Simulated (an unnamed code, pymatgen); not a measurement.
# From a powder pattern to the unit cell

Radiation: neutrons of λ = 1.622 Å. One phase. Its formula is SnCl3. Its calculated density is 2.71 g/cm³.

Calculated pattern (pymatgen): kinematic powder neutron diffraction, constant wavelength, bound coherent scattering lengths of natural elements, Lorentz factor 1/(sin² θ cos θ), nuclear scattering alone, no thermal factor. Listed are all lines between 5° and 90°.

| 2θ (°) | d (Å) | I |
| --- | --- | --- |
| 18.056 | 5.1683 | 73.7 |
| 25.643 | 3.6545 | 3.4 |
| 31.542 | 2.9839 | 68.2 |
| 36.582 | 2.5841 | 93.8 |
| 41.083 | 2.3113 | 62.2 |
| 45.210 | 2.1099 | 2.4 |
| 52.698 | 1.8273 | 99.4 |
| 56.167 | 1.7228 | 45.8 |
| 59.501 | 1.6343 | 1.5 |
| 62.724 | 1.5583 | 62.9 |
| 65.856 | 1.4919 | 47.2 |
| 68.913 | 1.4334 | 27.2 |
| 71.909 | 1.3813 | 2.3 |
| 77.758 | 1.2921 | 28.6 |
| 80.631 | 1.2535 | 44.9 |
| 83.480 | 1.2182 | 1.5 |
| 86.314 | 1.1857 | 42.6 |
| 89.138 | 1.1557 | 100.0 |

Find the lattice, the cell and the symmetry.

Take 1/d² = (2 sin θ/λ)² for each line. The values are whole multiples N of one number, 0.037438 Å⁻², so the metric is cubic with N = h² + k² + l².

```
2θ (°)  1/d² (Å⁻²)   N       hkl  a = d√N (Å)
18.056     0.03744   1       100       5.1683
25.643     0.07487   2       110       5.1683
31.542     0.11231   3       111       5.1682
36.582     0.14976   4       200       5.1682
41.083     0.18719   5       210       5.1682
45.210     0.22463   6       211       5.1682
52.698     0.29951   8       220       5.1682
56.167     0.33694   9  221, 300       5.1683
59.501     0.37438  10       310       5.1682
62.724     0.41182  11       311       5.1683
65.856     0.44925  12       222       5.1683
68.913     0.48669  13       320       5.1683
71.909     0.52414  14       321       5.1682
77.758     0.59901  16       400       5.1683
80.631     0.63645  17  410, 322       5.1683
83.480     0.67388  18  411, 330       5.1683
86.314     0.71133  19       331       5.1682
89.138     0.74876  20       420       5.1682
```

Cell: a = 5.1682 Å; volume 138.0 Å³.

In the true structure no condition holds for general hkl: the lattice is primitive. The space group sets no further condition on zones or rows. Absences alone leave P23, Pm-3, P432, P-43m and Pm-3m; intensities must choose among them.

Z = ρV/(1.6605 M) = 2.71 × 138.0/(1.6605 × 225.07) = 1.00, so Z = 1.

Structure used (SnCl3, Pm-3m (no. 221)):

| site | atom | x | y | z |
| --- | --- | --- | --- | --- |
| 1a | Sn | 0 | 0 | 0 |
| 3d | Cl | 0 | 1/2 | 0 |

A made-up structure: cell and coordinates come from a r2SCAN relaxation of a made-up starting structure.

Wall times of the underlying runs (SnCl3), all on 4 threads of Arm Neoverse V1, shared host:

| program | run | level | atoms | k-mesh | cutoff | wall time |
| --- | --- | --- | --- | --- | --- | --- |
| pymatgen | neutron powder pattern | – | – | – | – | 1.5 s |
| unnamed code | cell relaxation | r2SCAN | 4 | 5×5×5 | 500 eV | 7.1 s |

[Logs are printed without paths, hosts, clocks, repeated set-up lines and the standing remarks that a program may print on its own settings, such as how far it seeks lower states.]

[A formula made up here can match a known compound.]
